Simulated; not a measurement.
## Random alloy of the tetragonal HfO2-TiO2 line, x = 0.1875 (96 atoms): geometry optimisation

How does random alloy of the tetragonal HfO2-TiO2 line, x = 0.1875 (96 atoms) relax, and what do bonds, charges and levels look like afterwards?

Main program and level: unnamed code; Kohn-Sham DFT, PBE, PAW (set soft_2), plane waves.

### 1. The structure

The cell holds 96 atoms: 26 Hf, 64 O and 6 Ti. Its edges and angles: a = 10.059 Å, b = 10.059 Å, c = 10.362 Å, α = 90.0°, β = 90.0°, γ = 90.0°. It derives from HfO2 (tetragonal HfO2-TiO2) and TiO2, repeated 2×2×2. Tetragonal HfO2-TiO2: 96 atoms, 6 of 32 Hf sites given to Ti at random, cell and internal coordinates interpolated linearly between the end members (Vegard's rule); not relaxed, displaced by a Gaussian of 0.02 Å. Lattice constants are starting values near those of PBE.

Before any run, some limits are plain. The host structure and its lattice constant were typed by rule, without a check against the phase diagram. Spin–orbit coupling is left out, which matters for the levels of the heavy elements.

### 2. Single point at the start

A single point comes first, to see the forces before anything moves.

Input file input.yaml:

```yaml
crystal:
  lattice:
    - [10.05861, 0.0, 0.0]
    - [0.0, 10.05861, 0.0]
    - [0.0, 0.0, 10.36168]
  atoms:
    - { symbol: Hf, position: [0.25323, 0.37378, 0.12398] }
    - { symbol: Hf, position: [0.24787, 0.12672, 0.37056] }
    - { symbol: O, position: [0.12847, 0.99849, 0.02562] }
    - { symbol: O, position: [0.1245, 0.00291, 0.27102] }
    - { symbol: O, position: [0.37436, 0.99924, 0.47719] }
    - { symbol: O, position: [0.37281, 0.99966, 0.22331] }
    - { symbol: Ti, position: [8.0e-05, 0.12616, 0.12288] }
    - { symbol: Hf, position: [0.00228, 0.37679, 0.37597] }
    - { symbol: O, position: [0.37679, 0.24864, 0.02476] }
    - { symbol: O, position: [0.37314, 0.24947, 0.27602] }
    - { symbol: O, position: [0.12362, 0.24921, 0.47367] }
    - { symbol: O, position: [0.12332, 0.24867, 0.22498] }
    - { symbol: Hf, position: [0.24778, 0.37547, 0.6282] }
    - { symbol: Ti, position: [0.25148, 0.12462, 0.87329] }
    - { symbol: O, position: [0.12351, 0.00337, 0.5251] }
    - { symbol: O, position: [0.12373, 0.00038, 0.77905] }
    - { symbol: O, position: [0.37524, 0.00123, 0.97558] }
    - { symbol: O, position: [0.3743, 0.99773, 0.72433] }
    - { symbol: Hf, position: [0.99958, 0.12617, 0.62662] }
    - { symbol: Hf, position: [0.00185, 0.37557, 0.87671] }
    - { symbol: O, position: [0.3735, 0.25249, 0.52599] }
    - { symbol: O, position: [0.37441, 0.25097, 0.77485] }
    - { symbol: O, position: [0.12725, 0.25302, 0.97922] }
    - { symbol: O, position: [0.12222, 0.24713, 0.72403] }
    - { symbol: Hf, position: [0.25032, 0.87674, 0.12561] }
    - { symbol: Hf, position: [0.24598, 0.62439, 0.3766] }
    - { symbol: O, position: [0.12546, 0.50152, 0.02457] }
    - { symbol: O, position: [0.1246, 0.50037, 0.27579] }
    - { symbol: O, position: [0.37539, 0.50024, 0.47371] }
    - { symbol: O, position: [0.37575, 0.50024, 0.22718] }
    - { symbol: Ti, position: [0.00238, 0.62537, 0.12428] }
    - { symbol: Hf, position: [0.99873, 0.87584, 0.37515] }
    - { symbol: O, position: [0.37432, 0.75009, 0.0238] }
    - { symbol: O, position: [0.37639, 0.74911, 0.27736] }
    - { symbol: O, position: [0.1258, 0.75118, 0.47289] }
    - { symbol: O, position: [0.12534, 0.75147, 0.22316] }
    - { symbol: Hf, position: [0.24947, 0.87506, 0.62235] }
    - { symbol: Hf, position: [0.25063, 0.62668, 0.87334] }
    - { symbol: O, position: [0.1257, 0.49739, 0.52493] }
    - { symbol: O, position: [0.12179, 0.50223, 0.77579] }
    - { symbol: O, position: [0.37495, 0.49846, 0.97746] }
    - { symbol: O, position: [0.37891, 0.49631, 0.72739] }
    - { symbol: Hf, position: [0.00324, 0.62567, 0.62269] }
    - { symbol: Ti, position: [0.00172, 0.87464, 0.87383] }
    - { symbol: O, position: [0.37255, 0.75109, 0.52653] }
    - { symbol: O, position: [0.37376, 0.75104, 0.77279] }
    - { symbol: O, position: [0.12659, 0.75009, 0.97464] }
    - { symbol: O, position: [0.1248, 0.75173, 0.72645] }
    - { symbol: Hf, position: [0.75105, 0.37527, 0.12515] }
    - { symbol: Hf, position: [0.75123, 0.12546, 0.37632] }
    - { symbol: O, position: [0.62438, 0.99516, 0.02701] }
    - { symbol: O, position: [0.62935, 0.00088, 0.27481] }
    - { symbol: O, position: [0.87473, 0.99976, 0.47503] }
    - { symbol: O, position: [0.87277, 0.99897, 0.22308] }
    - { symbol: Hf, position: [0.50049, 0.12441, 0.12596] }
    - { symbol: Ti, position: [0.49965, 0.37696, 0.37541] }
    - { symbol: O, position: [0.87936, 0.24623, 0.02375] }
    - { symbol: O, position: [0.87679, 0.25503, 0.27452] }
    - { symbol: O, position: [0.62509, 0.24955, 0.47757] }
    - { symbol: O, position: [0.62443, 0.25135, 0.22438] }
    - { symbol: Ti, position: [0.74747, 0.37562, 0.62597] }
    - { symbol: Hf, position: [0.75257, 0.12478, 0.87381] }
    - { symbol: O, position: [0.62612, 0.00048, 0.52554] }
    - { symbol: O, position: [0.62485, 0.00231, 0.77571] }
    - { symbol: O, position: [0.87879, 0.00221, 0.97627] }
    - { symbol: O, position: [0.87176, 0.0012, 0.72581] }
    - { symbol: Hf, position: [0.50161, 0.12708, 0.62423] }
    - { symbol: Hf, position: [0.50164, 0.37388, 0.87877] }
    - { symbol: O, position: [0.87235, 0.2465, 0.52181] }
    - { symbol: O, position: [0.87323, 0.24777, 0.77878] }
    - { symbol: O, position: [0.62435, 0.24733, 0.97715] }
    - { symbol: O, position: [0.62383, 0.24754, 0.72669] }
    - { symbol: Hf, position: [0.75124, 0.87414, 0.12772] }
    - { symbol: Hf, position: [0.75026, 0.62822, 0.37597] }
    - { symbol: O, position: [0.6281, 0.50022, 0.02265] }
    - { symbol: O, position: [0.62987, 0.49891, 0.27462] }
    - { symbol: O, position: [0.87361, 0.4996, 0.47547] }
    - { symbol: O, position: [0.8754, 0.50131, 0.22846] }
    [... 12 atom lines left out ...]
    - { symbol: Hf, position: [0.50166, 0.62807, 0.62646] }
    - { symbol: Hf, position: [0.50176, 0.87326, 0.87333] }
    - { symbol: O, position: [0.87214, 0.75245, 0.52451] }
    - { symbol: O, position: [0.87778, 0.74845, 0.77416] }
    - { symbol: O, position: [0.62519, 0.75183, 0.97512] }
    - { symbol: O, position: [0.62542, 0.75003, 0.72534] }
kpoints:
  mp_grid: { grid: [2, 2, 2] }
hamiltonian:
  xc: pbe
scf:
  occupations: { method: fermi_dirac, width: 0.025 }
output:
  forces: true
```

Launch:

```bash
> dft run input.yaml --threads 6 --pin off --max-ram 76800MiB --backend cuda --events-out ev --progress --plain --runs-dir out
```

Numbers of over 12 decimals in the logs are rounded to 6 here.

Log:

```text
Engine: dft, x86_64-unknown-linux-gnu
Pseudopotentials: kind: paw
Pseudopotential: Hf, paw, valence charge 26, recommended cutoff 420 eV (normal), Hf.paw
Pseudopotential: O, paw, valence charge 6, recommended cutoff 420 eV (normal), O.paw
Pseudopotential: Ti, paw, valence charge 12, recommended cutoff 420 eV (normal), Ti.paw
Functional definition: PBE
  parameter kappa = 0.804
  parameter beta = 0.066725
  exchange = pbe_x(kappa = kappa, mu = beta*pi^2/3)
  correlation = pbe_c(beta = beta)
concurrent solve slots: 4 of 6 are kept, ahead of what memory takes: no pass of the eigensolver takes more rounds on 4
device memory: the entry about to start is reckoned to put 17.7 GiB on a device that reports 56.4 GiB free
GPU FFT provider: cuFFT
GPU libraries: cuBLAS 13.8.2, cuFFT 12.4.0, cuSOLVER 12.3.4
Crystal: 96 atoms, lattice volume = 1048.350 Å³
Basis set: ecut = 420 eV, 20519 PW (Γ), exchange–correlation on 144×144×144 points (8 copies of the dense FFT grid, shifted against one another)
Bands: 662, of which v1, the nominal top of the filled ones, is band 566 counted from 1 (565 counted from 0)
Symmetry: 1 space group operations
Space group: P1 (ITA 1), of the structure as read, at distance tolerance 1.0e-4 Å
k-points: 8
Non-local potential: Hf, projectors of the file, l = 0: 3, l = 1: 2, l = 2: 2, l = 3: 3
Non-local potential: O, projectors of the file, l = 0: 2, l = 1: 2, l = 2: 1
Non-local potential: Ti, projectors of the file, l = 0: 3, l = 1: 2, l = 2: 3, l = 3: 1
PAW form: soft (Blöchl's): semilocal exchange-correlation on the pseudo side does not see the compensation charge
PAW one-centre angular grid: Hf, 590 points (default); XC on 64 Gauss nodes
PAW one-centre angular grid: O, 110 points (default); XC on 64 Gauss nodes
PAW one-centre angular grid: Ti, 590 points (default); XC on 64 Gauss nodes
Initial density: superposition of atomic densities (neutral atoms: chi_scale 0, normalization atom), corrected by the library's trained network
Initial wavefunctions: pseudopotential atomic-orbital guess
GPU buffer pool allocated for 373248 grid points (all kernels)
GPU transforms: local potential and band sums: pruned to the plane-wave sphere, on 72×72×72
Functional: x = pbe(κ = 0.804, μ = 0.219515), c = pbe(β = 0.066725)
SCF iter   1: F=—  HF=-460224.426291 eV  |F-HF|=—  |Δ(HF+E_count)|=         —  Δρ=4.24e-3  dr2=1.34e-1  ethr=1.77e-3  ⟨swp⟩=4.8  Hψ=15700  notcnv=0  defer=319
preconditioner: auto → Resta (q_TF=auto, 2.763 Å⁻¹)  ε∞=5.9  [insulator: Δε(μ)=2.326 eV  Ē_g=16.898 eV  σ=0.025 eV  W_gap=1.00  n_scr=372 (ndim 8)  ℏωp=37.5 eV  f_vac=0.054  D(μ)=0.00/eV (n_scr^D=0)  ε∞_Penn≈5.9]
SCF iter   2: F=—  HF=-460224.420650 eV  |F-HF|=—  |Δ(HF+E_count)|=   5.64e-3  Δρ=2.35e-3  dr2=3.94e-2  ethr=1.19e-5  ⟨swp⟩=2.0  Hψ=9695  notcnv=0  defer=672
SCF iter   3: F=—  HF=-460224.428045 eV  |F-HF|=—  |Δ(HF+E_count)|=   7.40e-3  Δρ=1.28e-3  dr2=1.67e-2  ethr=3.48e-6  ⟨swp⟩=2.0  Hψ=9032  notcnv=0  defer=624
automatic band count: iteration 3 solves 656 bands in place of 662: the levels show a gap, and the empty bands left out lie too high to hold charge; the band table lists the bands solved (type scf.n_extra_bands for more)
SCF iter   4: F=—  HF=-460224.432549 eV  |F-HF|=—  |Δ(HF+E_count)|=   4.50e-3  Δρ=4.20e-4  dr2=2.65e-3  ethr=1.47e-6  ⟨swp⟩=2.0  Hψ=9040  notcnv=0  defer=624
SCF iter   5: F=—  HF=-460224.420725 eV  |F-HF|=—  |Δ(HF+E_count)|=   1.18e-2  Δρ=1.90e-4  dr2=3.50e-4  ethr=2.34e-7  ⟨swp⟩=2.0  Hψ=8928  notcnv=0  defer=624
SCF iter   6: F=—  HF=-460224.420814 eV  |F-HF|=—  |Δ(HF+E_count)|=   8.90e-5  Δρ=1.13e-4  dr2=1.47e-4  ethr=3.09e-8  ⟨swp⟩=2.0  Hψ=8912  notcnv=0  defer=624
SCF iter   7: F=—  HF=-460224.429645 eV  |F-HF|=—  |Δ(HF+E_count)|=   8.83e-3  Δρ=4.48e-5  dr2=2.56e-5  ethr=1.30e-8  ⟨swp⟩=2.0  Hψ=8912  notcnv=0  defer=624
SCF iter   8: F=—  HF=-460224.427606 eV  |F-HF|=—  |Δ(HF+E_count)|=   2.04e-3  Δρ=1.93e-5  dr2=4.06e-6  ethr=2.26e-9  ⟨swp⟩=2.0  Hψ=8936  notcnv=0  defer=624
SCF iter   9: F=—  HF=-460224.427610 eV  |F-HF|=—  |Δ(HF+E_count)|=   3.41e-6  Δρ=1.06e-5  dr2=1.27e-6  ethr=3.58e-10  ⟨swp⟩=2.0  Hψ=9144  notcnv=0  defer=624
SCF iter  10: F=—  HF=-460224.427610 eV  |F-HF|=—  |Δ(HF+E_count)|=   3.76e-7  Δρ=5.76e-6  dr2=4.03e-7  ethr=1.12e-10  ⟨swp⟩=2.0  Hψ=8918  notcnv=0  defer=624
SCF iter  11: F=-460224.427610 eV  HF=-460224.427610 eV  |F-HF|=1.57e-9  |Δ(HF+E_count)|=   1.46e-8  Δρ=2.12e-6  dr2=4.79e-8  ethr=8.83e-12  ⟨swp⟩=2.9  Hψ=18351  notcnv=0
SCF 1 converged in 11 iterations: F = -460224.427610 eV  dr2 = 4.79e-8
  greatest PAW one-centre occupation: 0.999 electrons in one spin orbital (limit 2), on the Ti atom at site 6 (counted from 0), in its partial waves of l = 0
SCF converged after 11 iterations
Free energy (F): -460224.427610 eV
Harris-Foulkes:  -460224.427610 eV  (|F-HF|=1.57e-9)
Internal energy: -460224.427610 eV  (E = F + TS)
E sigma→0 (E₀):  -460224.427610 eV
Fermi energy:    15.247035 eV
--- Per-component energies (eV) ---
  E_band       = -384.807068
  E_kinetic    = 23814.824742
  E_local      = -167254.775214  (includes V_loc(G=0)·N_el)
  E_nonlocal   = -29223.167103
  E_hartree    = 76106.508864
  E_xc         = -13125.023085
  E_vxc        = -13703.297689  (∫ρ·V_xc dr)
  E_paw        = -196492.125096  (= ΣΔE_a)
  E_vpaw       = 33768.442381  (= ΣTr[D̂ρ^β])
  E_aug_tail   = 0.160606  (compensation charges beyond the density's cutoff)
  E_ewald      = -154050.831324
  E_smearing   = -0.000000  (= −TS)
  E_closure    = 0.000000  (closes the sum)
  Σ components = -460224.427610   (vs F -460224.427610, Δ=0.00e0)
--- Forces (eV/Å), atoms counted from 1 ---
  atom   1  Hf    -0.44841329    -0.10254808     0.21159362
  atom   2  Hf     0.00016117    -0.36196442     0.83583609
  atom   3  O     -1.37710729     1.46692882     0.02703766
  atom   4  O     -0.50582658    -0.47126098     0.24827489
  atom   5  O     -0.00857002     0.09809062    -0.57227423
  atom   6  O      0.56964886     0.24429791     0.57019696
  atom   7  Ti     0.20394212    -0.36341801    -0.10341365
  atom   8  Hf    -0.87526415    -0.18852426    -0.25214122
  atom   9  O     -0.21033387     0.07883825    -0.17390669
  atom  10  O      1.22717408     1.28014837     0.31862120
  atom  11  O      0.06103328     0.09298446     0.30611655
  atom  12  O     -0.42345452    -0.52429789    -0.82715836
  atom  13  Hf     0.85342255    -0.58849433    -0.18213283
  atom  14  Ti     0.11514668    -0.35632350     0.52367057
[...]
atom  95  O     -0.09078631    -0.34640742     0.04884047
  atom  96  O     -0.01572093     0.26568828     0.48074525
  max |Σ_I F_I| component: 3.94e-5 eV/Å
```

Run time: 6.1 s. Hardware: 1 × NVIDIA H100 80GB HBM3 with 6 threads of AMD EPYC 7R13 (Zen 3), shared host; peak memory 1.4 GiB.

Reading the cycles: dr2 is the Hartree energy of the density residual (eV), the measure of convergence; HF is the Harris–Foulkes estimate of the energy, which meets the free energy F at convergence.

That memory is the host's; the program planned up to 17.7 GiB on the GPU.

The run gave:

```
free energy            : -460224.4276 eV
free energy per atom   : -4794.0045 eV/atom
SCF cycles             : 11
r.m.s. force component : 0.5951 eV/Å
longest force          : 2.1 eV/Å
Fermi energy           : 15.25 eV
```

The r.m.s. force component of 0.60 eV/Å sets the starting point.

Length of the force by element:

```tsv
element	coordination	atoms	mean length of the force (eV/Å)	spread	least	most
Hf	all	26	0.847	0.294	0.379	1.41
O	all	64	0.947	0.592	0.0906	2.10
Ti	all	6	0.456	0.113	0.258	0.644
```

(Continued in part 2 of 4.)

[Logs are printed without paths, hosts, clocks, repeated set-up lines and the standing remarks that a program may print on its own settings, such as how far it seeks lower states.]

[Hosts, paths, dates, database ids (printed as entryN), source tags and the programs' standing remarks are cut or masked in the printed files.]
